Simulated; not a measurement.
# Cd/MgO/TaN: the effect of an inserted layer, part 7 of 8

Aim: how does a layer inserted at one face change the conductance of Cd/MgO/TaN? The lower electrode is Cd hcp(0001), the upper one TaN rock salt(111); the barrier is MgO rock salt(111) (O and O faces). In the first transport cell, after relaxation, the nearest pair of electrode and barrier is Cd–O at 2.04 Å, along the normal, at the lower face and N–O at 3.13 Å, at a slant, too long for a bond, at the upper one. A gap without bonds adds to the barrier. Added layers are forced onto the same net, whatever their own spacing. All share a net of side 3.03 Å, which strains the lower electrode by +0.0 %, the upper one by -3.0 % and the barrier by +0.8 %, against typed lattice constants near PBE's. The first steps treat the bulk electrodes alone.

PBE DFT, plane waves, PAW files (the session's first sound run).

So far, transmission at the Fermi level (a spin, zone mean): step 5 (T(E) of the junction, inserted clean, atomic planes in the barrier 7) 0.0932; step 6 (conductance on a fine mesh, inserted clean, atomic planes in the barrier 7) 0.0649; step 8 (the open system: T(E), inserted 1 monolayer of Ag at the left face, gap between …) 0.0395. Also channels of the lower lead: step 5 0.632; step 6 0.621.

## 9. Conductance on a fine mesh, inserted 1 monolayer of Ag at the left face, gap between the electrodes 14 Å

Level of this step: PBE DFT, plane waves, PAW files; ballistic transmission by layer matching between semi-infinite leads.

The conductance of the changed junction, on the mesh and energies of the first conductance run.

input.yaml

```yaml
crystal:
  lattice:
    - [3.03, 0.0, 0.0]
    - [-1.515, 2.6240569735, 0.0]
    - [0.0, 0.0, 75.3870418131]
  atoms:
    - { symbol: Cd, position: [0.0, 0.0, 0.0928541541] }
    - { symbol: Cd, position: [0.33333333, 0.66666667, 0.1318692191] }
    - { symbol: Cd, position: [0.0, 0.0, 0.170884284] }
    - { symbol: Cd, position: [0.33333333, 0.66666667, 0.2098993489] }
    - { symbol: Cd, position: [0.0, 0.0, 0.2489144138] }
    - { symbol: Cd, position: [0.33333333, 0.66666667, 0.2879294787] }
    - { symbol: Cd, position: [0.0, 0.0, 0.3269445436] }
    - { symbol: Cd, position: [0.33333333, 0.66666667, 0.3659596086] }
    - { symbol: Cd, position: [0.0, 0.0, 0.4049746735] }
    - { symbol: Cd, position: [0.33333333, 0.66666667, 0.4439897384] }
    - { symbol: Cd, position: [0.0, 0.0, 0.4789796217] }
    - { symbol: Ag, position: [0.33333333, 0.66666667, 0.5098073073] }
    - { symbol: O, position: [0.33333333, 0.66666667, 0.5370157282] }
    - { symbol: Mg, position: [0.66666667, 0.33333333, 0.5504584119] }
    - { symbol: O, position: [0.0, 0.0, 0.5678278417] }
    - { symbol: Mg, position: [0.33333333, 0.66666667, 0.583705009] }
    - { symbol: O, position: [0.66666667, 0.33333333, 0.599569396] }
    - { symbol: Mg, position: [0.0, 0.0, 0.617289066] }
    - { symbol: O, position: [0.33333333, 0.66666667, 0.6299331374] }
    - { symbol: "N", position: [0.66666667, 0.33333333, 0.6646485063] }
    - { symbol: Ta, position: [0.0, 0.0, 0.6770593467] }
    - { symbol: "N", position: [0.33333333, 0.66666667, 0.6947583082] }
    - { symbol: Ta, position: [0.66666667, 0.33333333, 0.7124572696] }
    - { symbol: "N", position: [0.0, 0.0, 0.7301562311] }
    - { symbol: Ta, position: [0.33333333, 0.66666667, 0.7478551926] }
    - { symbol: "N", position: [0.66666667, 0.33333333, 0.7655541541] }
    - { symbol: Ta, position: [0.0, 0.0, 0.7832531155] }
    - { symbol: "N", position: [0.33333333, 0.66666667, 0.800952077] }
    - { symbol: Ta, position: [0.66666667, 0.33333333, 0.8186510385] }
    - { symbol: "N", position: [0.0, 0.0, 0.83635] }
    - { symbol: Ta, position: [0.33333333, 0.66666667, 0.8540489614] }
    - { symbol: "N", position: [0.66666667, 0.33333333, 0.8717479229] }
    - { symbol: Ta, position: [0.0, 0.0, 0.8894468844] }
    - { symbol: "N", position: [0.33333333, 0.66666667, 0.9071458459] }
kpoints:
  mp_grid: { grid: [12, 12, 1] }
scf:
  occupations: { method: fermi_dirac, width: 0.1 }
  max_iter: 150
hamiltonian:
  xc: pbe
output:
  transmission:
    kmesh: [30, 30]
    e_range: [-0.26, 0.27]
    de: 0.0375
    leads: [[4, 6], [26, 28]]
```

The run is started by

```sh
$ dft run input.yaml --threads 4 --pin off --max-ram 10240MiB --backend cpu --events-out ev --progress --plain --runs-dir out
```

Numbers of over 12 decimals in the logs are rounded to 6 here.

What it wrote:

```text
[...]
Crystal: 34 atoms, lattice volume = 599.394 Å³
Basis set: ecut = 420 eV, 11555 PW (Γ)
Bands: 255, of which v1, the nominal top of the filled ones, is band 212 counted from 1 (211 counted from 0)
Symmetry: 6 space group operations
[...]
k-points: 19 of 144 (time reversal used)
[...]
SCF iter   1: F=—  HF=-179046.253466 eV  |F-HF|=—  |Δ(HF+E_count)|=         —  Δρ=2.38e-2  dr2=1.12e3  ethr=1.77e-3  ⟨swp⟩=7.2  Hψ=19482  notcnv=0  defer=108
[...]
SCF iter  15: F=-179043.578169 eV  HF=-179043.578169 eV  |F-HF|=2.08e-8  |Δ(HF+E_count)|=   7.86e-9  Δρ=1.22e-6  dr2=2.21e-8  ethr=2.36e-11  ⟨swp⟩=12.4  Hψ=17924  notcnv=0
SCF 1 converged in 15 iterations: F = -179043.578169 eV  dr2 = 2.21e-8
[...]
transmission: 588 of 5824 steps passed
transmission: 1165 of 5824 steps passed
[...]
transmission: 5824 of 5824 steps passed
SCF converged after 15 iterations
Free energy (F): -179043.578169 eV
[...]
Internal energy: -179043.096577 eV  (E = F + TS)
E sigma→0 (E₀):  -179043.337373 eV
Entropy (-TS):   -0.481592 eV (-14.164 meV/atom)
Fermi energy:    11.363399 eV
[...]
--- Band table (eV; the first three rows and the last of 19) ---
  k-point 0: bands = [... 208 lower, 10.7187, 10.7187, 11.0066, 11.0066, 11.0542, 11.0542, 11.1556, 11.3736, ... 39 higher]
  k-point 1: bands = [... 208 lower, 10.7505, 10.7916, 10.8102, 10.9637, 11.0353, 11.1192, 11.2732, 11.2886, ... 39 higher]
  k-point 2: bands = [... 208 lower, 10.7446, 10.8488, 10.8723, 11.0569, 11.1114, 11.1367, 11.1895, 11.2514, ... 39 higher]
  k-point 18: bands = [... 208 lower, 11.8840, 11.9017, 11.9067, 11.9866, 12.1812, 12.2075, 12.2214, 12.3143, ... 39 higher]
--- Transmission ---
  basis      : 73 plane waves across, 64 finite elements along
  points     : 91, standing for a mesh of 30 x 30
[...]
filled         : 73.4 meV over the level at which it is neutral
    channels       : 6.077778e-1 a spin
[...]
slowest decay  : 0.0159 /Å at (0.3000, 0.1667)
[...]
filled         : 5.3 meV under the level at which it is neutral
    channels       : 1.680000e0 a spin
[...]
slowest decay  : 0.0336 /Å at (0.3333, 0.3333)
  junction   : crystal 0 to crystal 1, 20.24 to 58.89 Å
    transmission   : 4.344800e-2 a spin
[...]
resistance     : 1.9994e-2 Ω µm² beyond half of each lead's own
```

Wall time 6.1 min (4 threads of Arm Neoverse V1, shared host); peak memory 4.2 GiB.

Numbers from this step:

| Property | Result |
| --- | --- |
| transmission at the Fermi level (a spin, zone mean) | 0.04345 |
| channels of the lower lead | 0.6078 |
| channels of the upper lead | 1.68 |
| ballistic conductance of the lower lead | 6.01e14 S/m² |
| junction conductance | 4.73e13 S/m² |
| error estimates by source, in the log's order | 1, 0, 4.4, 200.9, 19.1 % |
| resistance-area product beyond the leads | 0.01999 Ω um² |

One spin. The transmission, zone mean by energy, zero at the Fermi level:

```
energy (eV)  transmission, zone mean
     -0.260                   0.0336
     -0.223                   0.0497
     -0.185                   0.0179
     -0.147                   0.0172
     -0.110                   0.0271
     -0.072                   0.0473
     -0.035                   0.0515
      0.003                   0.0434
      0.040                   0.0449
      0.077                   0.0521
      0.115                   0.0147
      0.152                  0.00369
      0.190                  0.00195
      0.228                  0.00117
      0.265                   8.0e-4
```

One spin. Open channels, zone mean against energy, zero at the Fermi level:

```
energy (eV)  lower lead  upper lead
     -0.260       0.641        1.76
     -0.223       0.628        1.71
     -0.185       0.628        1.65
     -0.147       0.628        1.63
     -0.110       0.621        1.63
     -0.072       0.621        1.61
     -0.035       0.608        1.63
      0.003       0.608        1.68
      0.040       0.621        1.68
      0.077       0.666        1.72
      0.115       0.626        1.71
      0.152       0.626        1.71
      0.190       0.679        1.74
      0.228       0.692        1.77
      0.265       0.732        1.74
```

Transmission over k1 and k2. At 0.0025 eV from the Fermi level; zeros and values more than six decades under the largest are shown at that floor.

log10 of the mean of each cell; the least values stand at a floor. Values, 12 rows by 16 columns:
```
-2.7 -6.1 -5.0 -6.1 -6.1 -6.1 -5.0 -6.1 -2.7 -2.7 -6.1 -4.1 -4.2 -4.0 -4.7 -2.8
-4.0 -5.9 -6.1 -2.2 -1.9 -2.1 -2.0 -2.0 -6.1 -5.1 -4.1 -4.0 -3.9 -4.2 -3.9 -4.3
-4.0 -6.1 -2.0 -1.4 -1.1 -0.5 -0.5 -1.0 -1.4 -1.7 -3.2 -4.2 -4.1 -4.1 -4.0 -4.2
-4.0 -6.1 -2.1 -0.8 -0.6 -0.7 -1.1 -1.0 -0.7 -0.6 -1.2 -2.8 -4.4 -3.9 -4.3 -4.2
-4.2 -5.9 -2.0 -0.7 -0.6 -1.2 -1.6 -1.3 -1.5 -1.2 -0.6 -0.9 -2.0 -4.8 -4.3 -3.1
-2.4 -6.1 -2.4 -1.3 -0.8 -0.8 -1.5 -0.8 -0.9 -1.5 -1.1 -0.6 -1.4 -2.2 -6.1 -2.5
-2.3 -3.3 -5.3 -2.0 -1.2 -0.7 -1.2 -1.1 -0.9 -1.0 -1.5 -1.0 -0.7 -1.5 -6.1 -5.3
-4.0 -6.1 -4.1 -4.8 -2.1 -0.8 -0.5 -1.0 -1.3 -1.5 -1.3 -1.0 -0.4 -1.4 -6.1 -5.2
-3.8 -4.1 -3.9 -4.0 -4.3 -2.9 -1.5 -1.0 -0.7 -0.8 -0.7 -0.6 -0.9 -1.5 -6.1 -6.1
-3.8 -4.3 -4.2 -4.3 -4.0 -4.1 -3.1 -2.1 -1.6 -0.9 -0.8 -1.0 -1.4 -1.8 -6.1 -5.9
-4.3 -4.4 -3.9 -4.2 -3.8 -4.9 -4.3 -6.1 -6.1 -6.1 -6.1 -6.1 -6.1 -6.1 -6.1 -5.0
-2.1 -3.3 -4.0 -3.9 -3.9 -4.0 -3.6 -2.3 -2.4 -3.6 -4.1 -4.1 -4.1 -4.1 -4.3 -2.7
```
Columns: k1 (b1) from -0.5 to 0.467; rows upwards: k2 (b2) from -0.5 to 0.467.

G = 4.7e13 S/m² (1/G = 0.0211 Ω µm²), 0.85 times the clean junction, a change inside the error estimates. The largest error estimate is 201 %, from the leads' potential steps. In the worse lead the potential repeats within 60 meV, which the program flags as too much for a lead, so G carries that doubt.

## 10. Relaxing the interfaces, 16 atoms, inserted 1 monolayer of Ru at the left face

This step: PBE DFT, plane waves, PAW files.

System of this step: Cd/1 monolayer of Ru/MgO/TaN. The cell holds 16 atoms: 4 Cd, 1 Ru, 4 O, 3 Mg, 2 N and 2 Ta. Its edges and angles: a = 3.030 Å, b = 3.030 Å, c = 41.424 Å, α = 90.0°, β = 90.0°, γ = 120.0°. Vacuum lies along c.

The new interface needs a relaxation of its own, since bond lengths at the faces set the dipole and the overlap. A short slab in vacuum serves: only the barrier and the layers next to it are taken over, and later cells can add or drop layers in the barrier's middle. The dipole correction removes the field that unlike faces would set up across the vacuum.

input.yaml

```yaml
crystal:
  lattice:
    - [3.03, 0.0, 0.0]
    - [-1.515, 2.6240569735, 0.0]
    - [0.0, 0.0, 41.4236619079]
  atoms:
    - { symbol: Cd, position: [0.33333333, 0.66666667, 0.1931263348] }
    - { symbol: Cd, position: [0.0, 0.0, 0.2619275916] }
    - { symbol: Cd, position: [0.33333333, 0.66666667, 0.3307288484] }
    - { symbol: Cd, position: [0.0, 0.0, 0.3995301052] }
    - { symbol: Ru, position: [0.33333333, 0.66666667, 0.4568724899] }
    - { symbol: O, position: [0.33333333, 0.66666667, 0.5092580082] }
    - { symbol: Mg, position: [0.66666667, 0.33333333, 0.5387045411] }
    - { symbol: O, position: [0.0, 0.0, 0.568151074] }
    - { symbol: Mg, position: [0.33333333, 0.66666667, 0.5975976069] }
    - { symbol: O, position: [0.66666667, 0.33333333, 0.6270441398] }
    - { symbol: Mg, position: [0.0, 0.0, 0.6564906727] }
    - { symbol: O, position: [0.33333333, 0.66666667, 0.6859372056] }
    - { symbol: "N", position: [0.66666667, 0.33333333, 0.7124920767] }
    - { symbol: Ta, position: [0.0, 0.0, 0.7439526062] }
    - { symbol: "N", position: [0.33333333, 0.66666667, 0.7754131357] }
    - { symbol: Ta, position: [0.66666667, 0.33333333, 0.8068736652] }
kpoints:
  mp_grid: { grid: [8, 8, 1] }
scf:
  occupations: { method: fermi_dirac, width: 0.1 }
  max_iter: 150
hamiltonian:
  xc: pbe
efield:
  axis: 3
  dipole_correction: true
relax:
  f_tol: 0.04
  max_steps: 60
output:
  forces: true
```

What it wrote:

```text
[...]
Crystal: 16 atoms, lattice volume = 329.355 Å³
Basis set: ecut = 420 eV, 6367 PW (Γ), exchange–correlation on 48×48×576 points (8 copies of the dense FFT grid, shifted against one another)
Bands: 112, of which v1, the nominal top of the filled ones, is band 93 counted from 1 (92 counted from 0)
Symmetry: 6 space group operations
[...]
- { symbol: O, position: [0.666667, 0.333333, 0.613938] }
[...]
- { symbol: O, position: [0.333333, 0.666667, 0.670544] }
    - { symbol: N, position: [0.666667, 0.333333, 0.733276] }
    - { symbol: Ta, position: [2.961914131956324e-17, -4.8572257327350574e-17, 0.755848] }
    - { symbol: N, position: [0.333333, 0.666667, 0.789669] }
    - { symbol: Ta, position: [0.666667, 0.333333, 0.821486] }
[key lines of the parts left out:]
SCF converged after 10 iterations
Free energy (F): -67575.691237 eV
Fermi energy:    7.362266 eV
Dipole field:    D = -0.031233 V/Å  (p = -0.056849 e·Å, saw-weighted, corrected)
Work function:   Φ+ = 5.0224 eV   Φ− = 3.7295 eV
```

Wall time 96 s (4 threads); peak memory 1.1 GiB; 6.3 min of CPU time.

This run has no spin polarisation, although Ru can carry a moment.

Step by step:

```
step  energy less that of the first step (eV)  largest force component (eV/Å)
   1                                   0.0000                          6.5660
   2                                  -1.9831                          4.2776
   3                                  -3.0973                          1.0746
   4                                  -3.5744                          0.5546
   5                                  -3.7503                          0.2430
   6                                  -3.8101                          0.1978
   7                                  -3.7218                          1.5452
   8                                  -3.8178                          0.0778
   9                                  -3.8185                          0.0232
```

Relaxation step 7 was tried and not accepted.

The run keeps the 6 symmetry operations that it works with, so distortions that break them were not tested.

The atoms that moved most (Å):

```
atom     dx     dy      dz  length
 N13  0.000  0.000   0.861   0.861
 O12  0.000  0.000  -0.638   0.638
Ta16  0.000  0.000   0.605   0.605
 N15  0.000  0.000   0.591   0.591
  O8  0.000  0.000  -0.544   0.544
 O10  0.000  0.000  -0.543   0.543
Ta14  0.000  0.000   0.493   0.493
 Mg7  0.000  0.000  -0.443   0.443
```

The largest force component on a free atom ends at 0.023 eV/Å. At one or more of this run's solves the program warned of density in the dipole ramp over its bound, where dipole, forces and levels can be off.

## 11. T(E) of the junction, inserted 1 monolayer of Ru at the left face, gap between the electrodes 13.86 Å

This step: PBE DFT, plane waves, PAW files; ballistic transmission by layer matching between semi-infinite leads.

System of this step: Cd/1 monolayer of Ru/MgO/TaN. The cell holds 34 atoms: 11 Cd, 1 Ru, 4 O, 3 Mg, 8 N and 7 Ta. Cell: a = 3.030 Å, b = 3.030 Å, c = 75.251 Å, α = 90.0°, β = 90.0°, γ = 120.0°. Regions: left electrode, 11 atoms (11 Cd); barrier, 8 atoms (1 Ru, 4 O and 3 Mg); right electrode, 15 atoms (8 N and 7 Ta). Vacuum lies along c.

A wide window again for the changed junction, to set beside the clean one.

input.yaml

```yaml
crystal:
  lattice:
    - [3.03, 0.0, 0.0]
    - [-1.515, 2.6240569735, 0.0]
    - [0.0, 0.0, 75.2512507854]
  atoms:
    - { symbol: Cd, position: [0.0, 0.0, 0.0930217096] }
    - { symbol: Cd, position: [0.33333333, 0.66666667, 0.1321071773] }
    - { symbol: Cd, position: [0.0, 0.0, 0.171192645] }
    - { symbol: Cd, position: [0.33333333, 0.66666667, 0.2102781127] }
    - { symbol: Cd, position: [0.0, 0.0, 0.2493635804] }
    - { symbol: Cd, position: [0.33333333, 0.66666667, 0.288449048] }
    - { symbol: Cd, position: [0.0, 0.0, 0.3275345157] }
    - { symbol: Cd, position: [0.33333333, 0.66666667, 0.3666199834] }
    - { symbol: Cd, position: [0.0, 0.0, 0.4057054511] }
    - { symbol: Cd, position: [0.33333333, 0.66666667, 0.4447909187] }
    - { symbol: Cd, position: [0.0, 0.0, 0.4798170789] }
    - { symbol: Ru, position: [0.33333333, 0.66666667, 0.5104619602] }
    - { symbol: O, position: [0.33333333, 0.66666667, 0.5351439266] }
    - { symbol: Mg, position: [0.66666667, 0.33333333, 0.5510573254] }
    - { symbol: O, position: [0.0, 0.0, 0.5659229993] }
    - { symbol: Mg, position: [0.33333333, 0.66666667, 0.5839529353] }
    - { symbol: O, position: [0.66666667, 0.33333333, 0.5983591364] }
    - { symbol: Mg, position: [0.0, 0.0, 0.6171845367] }
    - { symbol: O, position: [0.33333333, 0.66666667, 0.6295193896] }
    - { symbol: "N", position: [0.66666667, 0.33333333, 0.6640517789] }
    - { symbol: Ta, position: [0.0, 0.0, 0.6764765997] }
    - { symbol: "N", position: [0.33333333, 0.66666667, 0.6942074989] }
    - { symbol: Ta, position: [0.66666667, 0.33333333, 0.7119383982] }
    - { symbol: "N", position: [0.0, 0.0, 0.7296692975] }
    - { symbol: Ta, position: [0.33333333, 0.66666667, 0.7474001968] }
    - { symbol: "N", position: [0.66666667, 0.33333333, 0.7651310961] }
    - { symbol: Ta, position: [0.0, 0.0, 0.7828619954] }
    - { symbol: "N", position: [0.33333333, 0.66666667, 0.8005928947] }
    - { symbol: Ta, position: [0.66666667, 0.33333333, 0.8183237939] }
    - { symbol: "N", position: [0.0, 0.0, 0.8360546932] }
    - { symbol: Ta, position: [0.33333333, 0.66666667, 0.8537855925] }
    - { symbol: "N", position: [0.66666667, 0.33333333, 0.8715164918] }
    - { symbol: Ta, position: [0.0, 0.0, 0.8892473911] }
    - { symbol: "N", position: [0.33333333, 0.66666667, 0.9069782904] }
kpoints:
  mp_grid: { grid: [12, 12, 1] }
scf:
  occupations: { method: fermi_dirac, width: 0.1 }
  max_iter: 150
hamiltonian:
  xc: pbe
output:
  transmission:
    kmesh: [12, 12]
    e_range: [-4, 2]
    de: 0.1
    leads: [[4, 6], [26, 28]]
  dos: { projected: true, e_range: [-6, 5], de: 0.05 }
  write_potential: true
  write_density: true
  volumetric_format: npy
```

What it wrote:

```text
[...]
Crystal: 34 atoms, lattice volume = 598.315 Å³
Basis set: ecut = 420 eV, 11543 PW (Γ)
Bands: 253, of which v1, the nominal top of the filled ones, is band 211 counted from 1 (210 counted from 0)
Symmetry: 6 space group operations
[...]
k-points: 19 of 144 (time reversal used)
[...]
--- Transmission ---
  basis      : 73 plane waves across, 70 finite elements along
  points     : 19, standing for a mesh of 12 x 12
[...]
channels       : 6.319444e-1 a spin
[...]
slowest decay  : 0.0765 /Å at (0.4167, 0.0000)
[...]
channels       : 1.625000e0 a spin
[...]
slowest decay  : 0.0309 /Å at (0.3333, 0.3333)
  junction   : crystal 0 to crystal 1, 20.24 to 58.76 Å
    transmission   : 6.290104e-3 a spin
[...]
[key lines of the parts left out:]
SCF converged after 123 iterations
Free energy (F): -177331.379223 eV
Fermi energy:    11.491734 eV
```

The job ended after 20 min (4 threads; peak memory 4.9 GiB).

One spin. Transmission, zone mean against energy, zero at the Fermi level:

```
energy (eV)  transmission, zone mean
      -4.00                   2.0e-5
      -3.80                  0.00264
      -3.70                  0.00677
      -3.50                  0.00322
      -3.40                  0.00101
      -3.20                   4.5e-4
      -3.00                  0.00389
      -2.90                   0.0103
      -2.70                    0.129
      -2.50                   0.0235
      -2.40                   0.0235
      -2.20                   0.0390
      -2.10                   0.0395
      -2.00                   0.0652
      -1.90                   0.0278
      -1.70                  0.00780
      -1.60                  0.00546
      -1.40                   0.0110
      -1.20                    0.124
      -1.10                   0.0127
      -1.00                   0.0627
      -0.90                   0.0111
      -0.80                   0.0171
      -0.60                   0.0571
      -0.40                   0.0175
      -0.30                   0.0384
      -0.10                   0.0973
       0.00                  0.00629
       0.10                  0.00189
       0.20                  0.00106
       0.40                   5.7e-5
       0.50                   2.9e-5
       0.70                   2.0e-5
       0.90                   1.6e-5
       1.00                   1.2e-5
       1.20                   7.8e-6
       1.40                   1.2e-5
       1.50                   9.3e-6
       1.70                   4.6e-6
       1.80                   2.8e-6
       2.00                   1.8e-6
```

At the Fermi level the transmission is 0.0063, as a zone mean for one spin on this coarse mesh. In the worse lead the potential repeats within 62 meV, which the program flags as too much for a lead, so G carries that doubt.

[end of part 7 of 8]

[Logs are printed without paths, hosts, clocks, repeated set-up lines and the standing remarks that a program may print on its own settings, such as how far it seeks lower states.]

[Hosts, paths, dates, database ids (printed as entryN), source tags and the programs' standing remarks are cut or masked in the printed files.]
